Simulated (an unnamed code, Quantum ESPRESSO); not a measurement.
# Mode couplings of TaV in the B2 ordering in a second program, part 2 of 5

Each step names its level of theory.

So far. Step 2 (Relaxing cell and atoms): The largest force is now zero by symmetry and the largest stress component 9.3e-4 GPa. Step 3 (Ground state with pw.x): With these potentials, mesh and smearing the cell is at -0.84 GPa. The relaxed cell has a = 3.171 Å (conventional setting).

The structure was built from a prototype and need not be the compound's stable phase.

## Step 4: Second program, linear response: Gaussian smearing of 0.2 eV

Level of this step: DFT PBE, scalar-relativistic, plane waves, GBRV ultrasoft pseudopotentials (Quantum ESPRESSO).

ph.x gives each mode's frequency and linewidth; λ of a mode follows from Gaussian double-delta sums over the k mesh, here at four widths.

ph.in reads:

```
phonons and couplings
 &inputph
    prefix='x',
    outdir='./tmp',
    tr2_ph=1.0d-15,
    fildyn='x.dyn',
    fildvscf='dvscf',
    ldisp=.true.,
    nq1=2,
    nq2=2,
    nq3=2,
    electron_phonon='simple',
    el_ph_ngauss=0,
    el_ph_sigma=0.00734986,
    el_ph_nsigma=4,
    alpha_mix(1)=0.5,
    amass(1)=180.9479,
    amass(2)=50.9415,
 /
```

Started as:

```sh
$ OMP_NUM_THREADS=1 mpirun -n 4 ph.x -nk 4 -in ph.in > ph.x.log
```

What it wrote:

```text
[banner, memory and clock lines left out]
Program PHONON v.7.5

     ./tmp/x.save/

     IMPORTANT: XC functional enforced from input :
     Exchange-correlation= PBE
                           (   1   4   3   4   0   0   0)
     Any further DFT definition will be discarded
     Please, verify this is what you really want

     G-vector sticks info

     negative rho (up, down):  1.008E-01 0.000E+00
     Reading collected, re-writing distributed wavefunctions in ./tmp/

     Dynamical matrices for ( 2, 2, 2)  uniform grid of q-points
     (   4 q-points):
       N         xq(1)         xq(2)         xq(3)
       1   0.000000000   0.000000000   0.000000000
       2   0.000000000   0.000000000  -0.500000000
       3   0.000000000  -0.500000000  -0.500000000
       4  -0.500000000  -0.500000000  -0.500000000

     Number and degeneracy of irreps per q-point
       N         xq(1)         xq(2)         xq(3)   N irreps
       1   0.000000000   0.000000000   0.000000000       2
        3   3
       2   0.000000000   0.000000000  -0.500000000       4
        1   2   1   2
       3   0.000000000  -0.500000000  -0.500000000       4
        1   1   2   2
       4  -0.500000000  -0.500000000  -0.500000000       2
        3   3

     Saving dvscf to file. Distribute only q points, not irreducible representations.

     Calculation of q =    0.0000000   0.0000000   0.0000000

     phonons and couplings

     bravais-lattice index     =            1
     lattice parameter (alat)  =       5.9914  a.u.
     unit-cell volume          =     215.0705 (a.u.)^3
     number of atoms/cell      =            2
     number of atomic types    =            2
     kinetic-energy cut-off    =      45.0000  Ry
     charge density cut-off    =     360.0000  Ry
     convergence threshold     =      1.0E-15
     beta                      =       0.5000
     number of iterations used =            4
     Exchange-correlation= PBE
                           (   1   4   3   4   0   0   0)

     celldm(1)=    5.99138  celldm(2)=    0.00000  celldm(3)=    0.00000
     celldm(4)=    0.00000  celldm(5)=    0.00000  celldm(6)=    0.00000

     crystal axes: (cart. coord. in units of alat)
               a(1) = (  1.0000  0.0000  0.0000 )
               a(2) = (  0.0000  1.0000  0.0000 )
               a(3) = (  0.0000  0.0000  1.0000 )

     reciprocal axes: (cart. coord. in units 2 pi/alat)
               b(1) = (  1.0000  0.0000  0.0000 )
               b(2) = (  0.0000  1.0000  0.0000 )
               b(3) = (  0.0000  0.0000  1.0000 )

     Atoms inside the unit cell:

     Cartesian axes

     site n.  atom      mass           positions (alat units)
        1  Ta    180.9479   tau(    1) = (    0.00000    0.00000    0.00000  )
        2  V      50.9415   tau(    2) = (    0.50000    0.50000    0.50000  )

     Computing dynamical matrix for
                    q = (   0.0000000   0.0000000   0.0000000 )

     49 Sym.Ops. (with q -> -q+G )

     G cutoff =  327.3382  (  24837 G-vectors)     FFT grid: ( 40, 40, 40)
     G cutoff =  163.6691  (   8733 G-vectors)  smooth grid: ( 25, 25, 25)

     number of k points=    20  Gaussian smearing, width (Ry)=  0.0147

     PseudoPot. # 1 for Ta read from file:
     ./pseudo/Ta.upf
     Pseudo is Ultrasoft + core correction, Zval = 13.0
     Using radial grid of  921 points,  7 beta functions with:
                l(1) =   0
                l(2) =   0
                l(3) =   1
                l(4) =   1
                l(5) =   2
                l(6) =   2
                l(7) =   3
     Q(r) pseudized with  6 coefficients,  rinner =    1.300   1.300   1.300
                                                       1.300   1.300   1.300
                                                       1.300

     PseudoPot. # 2 for V  read from file:
     ./pseudo/V.upf
     Pseudo is Ultrasoft + core correction, Zval = 13.0
     Using radial grid of  853 points,  6 beta functions with:
                l(1) =   0
                l(2) =   0
                l(3) =   1
                l(4) =   1
                l(5) =   2
                l(6) =   2
     Q(r) pseudized with  8 coefficients,  rinner =    1.100   1.100   1.100
                                                       1.100   1.100

     Mode symmetry, O_h (m-3m)  point group:

     Atomic displacements:
     There are    2 irreducible representations

     Representation     1      3 modes -  To be done

     Representation     2      3 modes -  To be done

     Alpha used in Ewald sum =   2.8000

     negative rho (up, down):  1.008E-01 0.000E+00

     Representation #   1 modes #   1   2   3

     Self-consistent Calculation

     Pert. #  1: Fermi energy shift (Ry) =     0.0000E+00     0.0000E+00
     Pert. #  2: Fermi energy shift (Ry) =     0.0000E+00     0.0000E+00
     Pert. #  3: Fermi energy shift (Ry) =     0.0000E+00     0.0000E+00

      thresh= 1.000E-02 alpha_mix =  0.500 |ddv_scf|^2 =  4.692E-06

     Pert. #  1: Fermi energy shift (Ry) =     0.0000E+00     0.0000E+00
     Pert. #  2: Fermi energy shift (Ry) =     0.0000E+00     0.0000E+00
     Pert. #  3: Fermi energy shift (Ry) =     0.0000E+00     0.0000E+00

      thresh= 2.166E-04 alpha_mix =  0.500 |ddv_scf|^2 =  6.236E-08

     Pert. #  1: Fermi energy shift (Ry) =     0.0000E+00     0.0000E+00
     Pert. #  2: Fermi energy shift (Ry) =     0.0000E+00     0.0000E+00
     Pert. #  3: Fermi energy shift (Ry) =     0.0000E+00     0.0000E+00

      thresh= 2.497E-05 alpha_mix =  0.500 |ddv_scf|^2 =  3.337E-09

     Pert. #  1: Fermi energy shift (Ry) =     0.0000E+00     0.0000E+00
     Pert. #  2: Fermi energy shift (Ry) =     0.0000E+00     0.0000E+00
     Pert. #  3: Fermi energy shift (Ry) =     0.0000E+00     0.0000E+00

      thresh= 5.777E-06 alpha_mix =  0.500 |ddv_scf|^2 =  1.494E-10

     Pert. #  1: Fermi energy shift (Ry) =     0.0000E+00     0.0000E+00
     Pert. #  2: Fermi energy shift (Ry) =     0.0000E+00     0.0000E+00
     Pert. #  3: Fermi energy shift (Ry) =     0.0000E+00     0.0000E+00

      thresh= 1.222E-06 alpha_mix =  0.500 |ddv_scf|^2 =  1.022E-12

     Pert. #  1: Fermi energy shift (Ry) =     0.0000E+00     0.0000E+00
[...]
thresh= 1.011E-07 alpha_mix =  0.500 |ddv_scf|^2 =  1.228E-14

[...]
thresh= 1.108E-08 alpha_mix =  0.500 |ddv_scf|^2 =  7.433E-16

     End of self-consistent calculation

     Convergence has been achieved

     Representation #   2 modes #   4   5   6

     Self-consistent Calculation

[...]
thresh= 1.000E-02 alpha_mix =  0.500 |ddv_scf|^2 =  2.020E-06

[...]
k =-0.3333-0.1667-1.0000 (  1104 PWs)   bands (ev):

[...]
k = 0.1667-0.5000-0.5000 (  1092 PWs)   bands (ev):

[...]
k =-0.3333-1.0000-1.0000 (  1089 PWs)   bands (ev):

[...]
k = 0.3333 0.3333 0.3333 (  1088 PWs)   bands (ev):

[...]
21.6346  21.6346  23.4301  28.0800  28.2189  28.2189  30.1461

          k =-0.1667-0.1667-0.1667 (  1093 PWs)   bands (ev):

[...]
20.3027  21.5816  21.5816  27.8676  27.8676  27.9984  33.8961

          k = 0.3333 0.3333-0.5000 (  1088 PWs)   bands (ev):

[...]
21.5923  22.6396  25.1866  25.2606  28.1447  28.9625  29.6451

          k =-0.1667-0.1667-1.0000 (  1103 PWs)   bands (ev):

[...]
20.5004  20.5015  22.9215  26.0125  27.5008  29.6240  33.1325

          k = 0.3333-0.5000-0.5000 (  1080 PWs)   bands (ev):

   -49.5239 -45.9663 -19.9040 -19.9040 -19.8652 -16.1784 -16.1784 -16.1136
    15.1151  15.8746  15.8746  16.0271  17.2652  17.2652  19.9881  20.0761
    22.1734  23.2640  26.0544  26.0544  26.3759  27.1756  30.6689

          k =-0.1667-1.0000-1.0000 (  1101 PWs)   bands (ev):

   -49.5600 -45.9823 -19.8512 -19.8250 -19.8250 -15.9934 -15.9060 -15.9060
    10.7519  14.4795  14.5458  18.0099  18.0099  18.2537  19.8823  20.6546
    21.5382  21.5382  22.6274  25.1003  28.5171  28.5171  33.1213

          k =-0.5000-0.5000-0.5000 (  1088 PWs)   bands (ev):

   -49.5205 -45.9643 -19.8895 -19.8895 -19.8895 -16.1892 -16.1892 -16.1892
    15.7397  15.7397  15.7397  16.8744  16.8744  16.8744  20.0030  20.0030
    23.3102  23.3102  26.1701  27.0061  27.0864  27.0864  27.0864

          k =-1.0000-1.0000-1.0000 (  1045 PWs)   bands (ev):

   -49.5642 -45.9830 -19.8325 -19.8325 -19.8325 -15.9032 -15.9032 -15.9032
    10.1771  14.1654  14.1654  18.0510  18.0510  18.0510  20.4633  20.4633
    22.9479  22.9479  22.9479  26.5942  26.5942  26.5942  35.6351

     the Fermi energy is    17.5349 ev

     Writing config to output data dir ./tmp/_ph0/x.q_4/x.save/ :
     XML data file

     phonons and couplings

     bravais-lattice index     =            1
     lattice parameter (alat)  =       5.9914  a.u.
     unit-cell volume          =     215.0705 (a.u.)^3
     number of atoms/cell      =            2
     number of atomic types    =            2
     kinetic-energy cut-off    =      45.0000  Ry
     charge density cut-off    =     360.0000  Ry
     convergence threshold     =      1.0E-15
     beta                      =       0.5000
     number of iterations used =            4
     Exchange-correlation= PBE
                           (   1   4   3   4   0   0   0)

     celldm(1)=    5.99138  celldm(2)=    0.00000  celldm(3)=    0.00000
     celldm(4)=    0.00000  celldm(5)=    0.00000  celldm(6)=    0.00000

     crystal axes: (cart. coord. in units of alat)
               a(1) = (  1.0000  0.0000  0.0000 )
               a(2) = (  0.0000  1.0000  0.0000 )
               a(3) = (  0.0000  0.0000  1.0000 )

     reciprocal axes: (cart. coord. in units 2 pi/alat)
               b(1) = (  1.0000  0.0000  0.0000 )
               b(2) = (  0.0000  1.0000  0.0000 )
               b(3) = (  0.0000  0.0000  1.0000 )

     Atoms inside the unit cell:

     Cartesian axes

     site n.  atom      mass           positions (alat units)
        1  Ta    180.9479   tau(    1) = (    0.00000    0.00000    0.00000  )
        2  V      50.9415   tau(    2) = (    0.50000    0.50000    0.50000  )

     Computing dynamical matrix for
                    q = (  -0.5000000  -0.5000000  -0.5000000 )

     49 Sym.Ops. (with q -> -q+G )

     G cutoff =  327.3382  (  24837 G-vectors)     FFT grid: ( 40, 40, 40)
     G cutoff =  163.6691  (   8733 G-vectors)  smooth grid: ( 25, 25, 25)

     number of k points=    40  Gaussian smearing, width (Ry)=  0.0147

     PseudoPot. # 1 for Ta read from file:
     ./pseudo/Ta.upf
     Pseudo is Ultrasoft + core correction, Zval = 13.0
     Using radial grid of  921 points,  7 beta functions with:
[...]
l(6) =   2
                l(7) =   3
     Q(r) pseudized with  6 coefficients,  rinner =    1.300   1.300   1.300
                                                       1.300   1.300   1.300
                                                       1.300

     PseudoPot. # 2 for V  read from file:
     ./pseudo/V.upf
     Pseudo is Ultrasoft + core correction, Zval = 13.0
     Using radial grid of  853 points,  6 beta functions with:
                l(1) =   0
                l(2) =   0
                l(3) =   1
                l(4) =   1
                l(5) =   2
                l(6) =   2
     Q(r) pseudized with  8 coefficients,  rinner =    1.100   1.100   1.100
                                                       1.100   1.100

     Mode symmetry, O_h (m-3m)  point group:

     Atomic displacements:
     There are    2 irreducible representations

     Representation     1      3 modes -  To be done

     Representation     2      3 modes -  To be done

     Alpha used in Ewald sum =   2.8000

     negative rho (up, down):  1.008E-01 0.000E+00

     Representation #   1 modes #   1   2   3

     Self-consistent Calculation

[...]
thresh= 5.482E-09 alpha_mix =  0.500 |ddv_scf|^2 =  1.141E-17

     End of self-consistent calculation

     Convergence has been achieved

     Representation #   2 modes #   4   5   6

     Self-consistent Calculation

      thresh= 1.000E-02 alpha_mix =  0.500 |ddv_scf|^2 =  7.178E-06

      thresh= 2.679E-04 alpha_mix =  0.500 |ddv_scf|^2 =  7.804E-07

      thresh= 8.834E-05 alpha_mix =  0.500 |ddv_scf|^2 =  4.651E-09

      thresh= 6.820E-06 alpha_mix =  0.500 |ddv_scf|^2 =  1.067E-10

      thresh= 1.033E-06 alpha_mix =  0.500 |ddv_scf|^2 =  4.446E-13

      thresh= 6.668E-08 alpha_mix =  0.500 |ddv_scf|^2 =  7.380E-14

      thresh= 2.717E-08 alpha_mix =  0.500 |ddv_scf|^2 =  1.525E-16

     End of self-consistent calculation

     Convergence has been achieved

     Number of q in the star =    1
     List of q in the star:
          1  -0.500000000  -0.500000000  -0.500000000

     Diagonalizing the dynamical matrix

     q = (   -0.500000000  -0.500000000  -0.500000000 )

 **************************************************************************
     freq (    1) =       3.755181 [THz] =     125.259360 [cm-1]
     freq (    2) =       3.755181 [THz] =     125.259360 [cm-1]
     freq (    3) =       3.755181 [THz] =     125.259360 [cm-1]
     freq (    4) =       5.242806 [THz] =     174.881193 [cm-1]
     freq (    5) =       5.242806 [THz] =     174.881193 [cm-1]
     freq (    6) =       5.242806 [THz] =     174.881193 [cm-1]
 **************************************************************************

     Mode symmetry, O_h (m-3m)  point group:

     freq (   1-   3) =        125.3  [cm-1]   --> T_1u G_15  G_4-
     freq (   4-   6) =        174.9  [cm-1]   --> T_2g G_25' G_5+

     Gaussian Broadening:   0.007 Ry, ngauss=   0
     DOS = 35.999047 states/spin/Ry/Unit Cell at Ef= 17.521314 eV
     double delta at Ef =**********
[...]
Gaussian Broadening:   0.015 Ry, ngauss=   0
     DOS = 29.323833 states/spin/Ry/Unit Cell at Ef= 17.534912 eV
     double delta at Ef =**********
[...]
Gaussian Broadening:   0.022 Ry, ngauss=   0
     DOS = 25.005555 states/spin/Ry/Unit Cell at Ef= 17.555712 eV
     double delta at Ef =**********
[...]
lambda(    5)=  0.3407   gamma=  223.59 GHz
     lambda(    6)=  0.3407   gamma=  223.59 GHz

     Gaussian Broadening:   0.029 Ry, ngauss=   0
     DOS = 22.436604 states/spin/Ry/Unit Cell at Ef= 17.577746 eV
     double delta at Ef =**********
     lambda(    1)=  0.1510   gamma=   45.62 GHz
     lambda(    2)=  0.1510   gamma=   45.62 GHz
     lambda(    3)=  0.1510   gamma=   45.62 GHz
     lambda(    4)=  0.3089   gamma=  181.93 GHz
     lambda(    5)=  0.3089   gamma=  181.93 GHz
     lambda(    6)=  0.3089   gamma=  181.93 GHz
```

This step gave:

| Quantity | Value |
| --- | --- |
| highest frequency, solved or plainly interpolated | 240.6 cm⁻¹ |
| omega log against width | 19.22, 18.86, 18.7, 18.6 meV, at widths 0.1 to 0.4 eV |

As ph.x prints them, no sum rule imposed; at the zone centre the sum is no linewidth. Double-delta sums:

```csv
q1,q2,q3,star,mode,omega (meV),"lambda_q, sigma 0.1 eV","lambda_q, sigma 0.2 eV","lambda_q, sigma 0.3 eV","lambda_q, sigma 0.4 eV",half width at sigma 0.2 (meV)
0,0,0,1,1,-0.911,0,0,0,0,0
0,0,0,1,2,-0.911,0,0,0,0,0
0,0,0,1,3,-0.911,0,0,0,0,0
0,0,0,1,4,28.35,0.0275,0.0536,0.0533,0.0521,0.2919
0,0,0,1,5,28.35,0.0275,0.0536,0.0533,0.0521,0.2919
0,0,0,1,6,28.35,0.0275,0.0536,0.0533,0.0521,0.2919
0,0,-0.5,3,1,11.62,0.1868,0.1653,0.1496,0.1398,0.1511
0,0,-0.5,3,2,11.62,0.1868,0.1653,0.1496,0.1398,0.1511
0,0,-0.5,3,3,18.48,0.0939,0.0894,0.0826,0.0755,0.2067
0,0,-0.5,3,4,19.77,0.4032,0.2673,0.2282,0.2096,0.7079
0,0,-0.5,3,5,19.77,0.4032,0.2673,0.2282,0.2096,0.7079
0,0,-0.5,3,6,28.85,0.1168,0.1332,0.1305,0.1235,0.7508
0,-0.5,-0.5,3,1,13.76,0.3077,0.1937,0.1571,0.1345,0.2484
0,-0.5,-0.5,3,2,13.76,0.3077,0.1937,0.1571,0.1345,0.2484
0,-0.5,-0.5,3,3,15.05,0.0588,0.0848,0.0756,0.0673,0.13
0,-0.5,-0.5,3,4,21.09,1.239,0.6888,0.4985,0.4051,2.074
0,-0.5,-0.5,3,5,21.09,1.239,0.6888,0.4985,0.4051,2.074
0,-0.5,-0.5,3,6,29.83,0.1528,0.0993,0.0707,0.0554,0.5983
-0.5,-0.5,-0.5,1,1,15.53,0.0298,0.1296,0.1584,0.151,0.2116
-0.5,-0.5,-0.5,1,2,15.53,0.0298,0.1296,0.1584,0.151,0.2116
-0.5,-0.5,-0.5,1,3,15.53,0.0298,0.1296,0.1584,0.151,0.2116
-0.5,-0.5,-0.5,1,4,21.68,0.4125,0.3416,0.3407,0.3089,1.087
-0.5,-0.5,-0.5,1,5,21.68,0.4125,0.3416,0.3407,0.3089,1.087
-0.5,-0.5,-0.5,1,6,21.68,0.4125,0.3416,0.3407,0.3089,1.087
```

Mean over the q mesh without its centre; few wavevectors enter, so none of the widths can be taken as converged. Coupling constant λ, lambda against Gaussian width:

```csv
Gaussian width (eV),"coupling constant λ, lambda"
0.100,2.20
0.200,1.50
0.300,1.25
0.400,1.10
```

λ runs from 2.20 at 0.1 eV to 1.10 at 0.4 eV.

[end of part 2 of 5]

[Logs are printed without paths, hosts, clocks, repeated set-up lines and the standing remarks that a program may print on its own settings, such as how far it seeks lower states.]

[Hosts, paths, dates, database ids (printed as entryN), source tags and the programs' standing remarks are cut or masked in the printed files.]
